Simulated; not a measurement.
# Cu(110) / 1 × (1 Rh(110), 1 Cu(110)) / Cu(110): do interface resistances add?, part 2 of 2

Wanted: transmission through repeats of Cu(110) / 1 × (1 Rh(110), 1 Cu(110)) / Cu(110).

unnamed code; plane-wave DFT, PBE, PAW files; ballistic transport by layer matching (Landauer), zero bias.

So far, transmission per spin nearest the Fermi level: step 2 (with 1 film) 0.916; step 3 (15 atoms, bilayers 2) 0.735.

**4. With 4 films, k-mesh 15×10×1, bilayers 4 (continued)**

Per spin. Transmission, zone mean against energy, zero at the Fermi level:

```
energy (eV)  transmission, zone mean
     -0.270                    0.614
     -0.234                    0.601
     -0.198                    0.634
     -0.162                    0.646
     -0.126                    0.679
     -0.090                    0.638
     -0.054                    0.612
     -0.018                    0.668
      0.018                    0.677
      0.054                    0.696
      0.090                    0.701
      0.126                    0.681
      0.162                    0.702
      0.198                    0.710
      0.234                    0.708
      0.270                    0.727
```

The conductance of the junction is 5.6e14 S/m², 8.7 % under the 6.2e14 S/m² of the last finished run, no more than the error estimates, leads' steps apart, of 4.7 and 5.6 % together. The estimate from the leads' steps, 27 %, is larger still.

**5. Cost and result by level**

Times are for 4 threads of Arm Neoverse N1, shared host. The runs compared:

| no. | bilayers | area resistance that the stack adds (contact term taken off, spin by spin) (fΩ m²) | conductance of the junction (S/m²) | time | memory (GiB) |
| --- | --- | --- | --- | --- | --- |
| 1 | 1 | 0.4268 | 7.68e14 | 45 min | 3.6 |
| 2 | 2 | 0.7462 | 6.17e14 | 20 min | 3.4 |
| 3 | 4 | 0.9008 | 5.63e14 | 14 min | 2.9 |

**6. With 6 films, k-mesh 15×10×1, bilayers 6**

The stack now holds 6 films; the k-mesh follows the cell, and the energies span -0.27 to 0.27 eV.

System of this step: Cu(110) / 6 × (1 Rh(110), 1 Cu(110)) / Cu(110). The cell holds 23 atoms: 17 Cu and 6 Rh. Its edges and angles: a = 2.556 Å, b = 3.615 Å, c = 30.736 Å, α = 86.6°, β = 87.6°, γ = 90.0°. It derives from Cu and Rh. Regions: lead, 12 atoms (12 Cu); films, 11 atoms (6 Rh and 5 Cu). The structure is stacked along c, and the current runs across the ab planes.

File input.yaml:

```yaml
crystal:
  lattice:
    - [2.5561627297, 0.0, 0.0]
    - [0.0, 3.61496, 0.0]
    - [1.2780813649, 1.80748, 30.6565821578]
  atoms:
    - { symbol: Cu, position: [0.9895774311, 0.9895774311, 0.0208451379] }
    - { symbol: Cu, position: [0.4687322932, 0.4687322932, 0.0625354137] }
    - { symbol: Cu, position: [0.9478871553, 0.9478871553, 0.1042256895] }
    - { symbol: Cu, position: [0.4270420174, 0.4270420174, 0.1459159653] }
    - { symbol: Cu, position: [0.9061968795, 0.9061968795, 0.187606241] }
    - { symbol: Cu, position: [0.3853517416, 0.3853517416, 0.2292965168] }
    - { symbol: Rh, position: [0.862793118, 0.862793118, 0.274413764] }
    - { symbol: Cu, position: [0.3402344944, 0.3402344944, 0.3195310112] }
    - { symbol: Rh, position: [0.8176758708, 0.8176758708, 0.3646482584] }
    - { symbol: Cu, position: [0.2951172472, 0.2951172472, 0.4097655056] }
    - { symbol: Rh, position: [0.7725586236, 0.7725586236, 0.4548827528] }
    - { symbol: Cu, position: [0.25, 0.25, 0.5] }
    - { symbol: Rh, position: [0.7274413764, 0.7274413764, 0.5451172472] }
    - { symbol: Cu, position: [0.2048827528, 0.2048827528, 0.5902344944] }
    - { symbol: Rh, position: [0.6823241292, 0.6823241292, 0.6353517416] }
    - { symbol: Cu, position: [0.1597655056, 0.1597655056, 0.6804689888] }
    - { symbol: Rh, position: [0.637206882, 0.637206882, 0.725586236] }
    - { symbol: Cu, position: [0.1146482584, 0.1146482584, 0.7707034832] }
    - { symbol: Cu, position: [0.5938031205, 0.5938031205, 0.812393759] }
    - { symbol: Cu, position: [0.0729579826, 0.0729579826, 0.8540840347] }
    - { symbol: Cu, position: [0.5521128447, 0.5521128447, 0.8957743105] }
    - { symbol: Cu, position: [0.0312677068, 0.0312677068, 0.9374645863] }
    - { symbol: Cu, position: [0.5104225689, 0.5104225689, 0.9791548621] }
kpoints:
  mp_grid: { grid: [15, 10, 1] }
hamiltonian:
  xc: pbe
scf:
  occupations: { method: fermi_dirac, width: 0.1 }
output:
  transmission:
    leads: [[0, 1]]
    kmesh: [28, 20]
    e_range: [-0.27, 0.27]
    de: 0.036
  write_potential: true
  write_density: true
  volumetric_format: npy
```

Launch:

```bash
> dft run input.yaml --threads 4 --pin off --max-ram 8192MiB --backend cpu --events-out ev --progress --plain --runs-dir out
```

Elapsed: 18 min, on 4 threads of Arm Neoverse N1, shared host; peak memory 4.1 GiB.

The run was cut off at the time limit after its SCF cycle had converged; no result of it is taken.

The program's message: “Error: SIGTERM received: cancelled by the caller after 874 completed steps of the transmission, in an analysis behind the self-consistent cycle: that cycle's result was reported, and what else the dec …”

**7. With 8 films, k-mesh 15×10×1, bilayers 8**

The stack now holds 8 films; the k-mesh follows the cell, and the energies span -0.27 to 0.27 eV.

System of this step: Cu(110) / 8 × (1 Rh(110), 1 Cu(110)) / Cu(110). The cell holds 27 atoms: 19 Cu and 8 Rh. Cell: a = 2.556 Å, b = 3.615 Å, c = 36.257 Å, α = 87.1°, β = 88.0°, γ = 90.0°. It derives from Cu and Rh. Regions: lead, 12 atoms (12 Cu); films, 15 atoms (8 Rh and 7 Cu). The structure is stacked along c, and the current runs across the ab planes.

File input.yaml:

```yaml
crystal:
  lattice:
    - [2.5561627297, 0.0, 0.0]
    - [0.0, 3.61496, 0.0]
    - [1.2780813649, 1.80748, 36.1891445392]
  atoms:
    - { symbol: Cu, position: [0.9911708236, 0.9911708236, 0.0176583528] }
    - { symbol: Cu, position: [0.4735124708, 0.4735124708, 0.0529750585] }
    - { symbol: Cu, position: [0.955854118, 0.955854118, 0.0882917641] }
    - { symbol: Cu, position: [0.4381957651, 0.4381957651, 0.1236084697] }
    - { symbol: Cu, position: [0.9205374123, 0.9205374123, 0.1589251754] }
    - { symbol: Cu, position: [0.4028790595, 0.4028790595, 0.194241881] }
    - { symbol: Rh, position: [0.8837691771, 0.8837691771, 0.2324616459] }
    - { symbol: Cu, position: [0.3646592946, 0.3646592946, 0.2706814107] }
[... 15 atom lines left out ...]
    - { symbol: Cu, position: [0.0618042349, 0.0618042349, 0.8763915303] }
    - { symbol: Cu, position: [0.544145882, 0.544145882, 0.9117082359] }
    - { symbol: Cu, position: [0.0264875292, 0.0264875292, 0.9470249415] }
    - { symbol: Cu, position: [0.5088291764, 0.5088291764, 0.9823416472] }
kpoints:
  mp_grid: { grid: [15, 10, 1] }
hamiltonian:
  xc: pbe
scf:
  occupations: { method: fermi_dirac, width: 0.1 }
output:
  transmission:
    leads: [[0, 1]]
    kmesh: [28, 20]
    e_range: [-0.27, 0.27]
    de: 0.036
  write_potential: true
  write_density: true
  volumetric_format: npy
```

The job ended after 3.8 min (4 threads; peak memory 5.6 GiB).

The run was cut off at its time limit.

**8. Outcome**

```json
{
  "area resistance, 1 film": "0.427 fΩ m²",
  "area resistance, 2 films": "0.746 fΩ m²",
  "area resistance, 4 films": "0.901 fΩ m²"
}
```

What this shows: The stack adds 0.43 fΩ m² with 1 film and 0.90 fΩ m² with 4. From 2 to 4 films it grows by 21 %, though no single step exceeds the two runs' error estimates together. The last film adds 0.077 fΩ m², against 0.43 per film at the start: coherent reflections don't add like series resistors. Atoms sit on ideal sites and aren't relaxed. A lead's potential steps by up to 38 meV from period to period, which the log calls too much, so longer leads could move the result. The program's estimate of the error from the leads' steps alone runs to 27 %. Rh(110) is compressed by 4.9 % in plane to fit Cu(110), at its own atomic volume.

[Logs are printed without paths, hosts, clocks, repeated set-up lines and the standing remarks that a program may print on its own settings, such as how far it seeks lower states.]

[Hosts, paths, dates, database ids (printed as entryN), source tags and the programs' standing remarks are cut or masked in the printed files.]
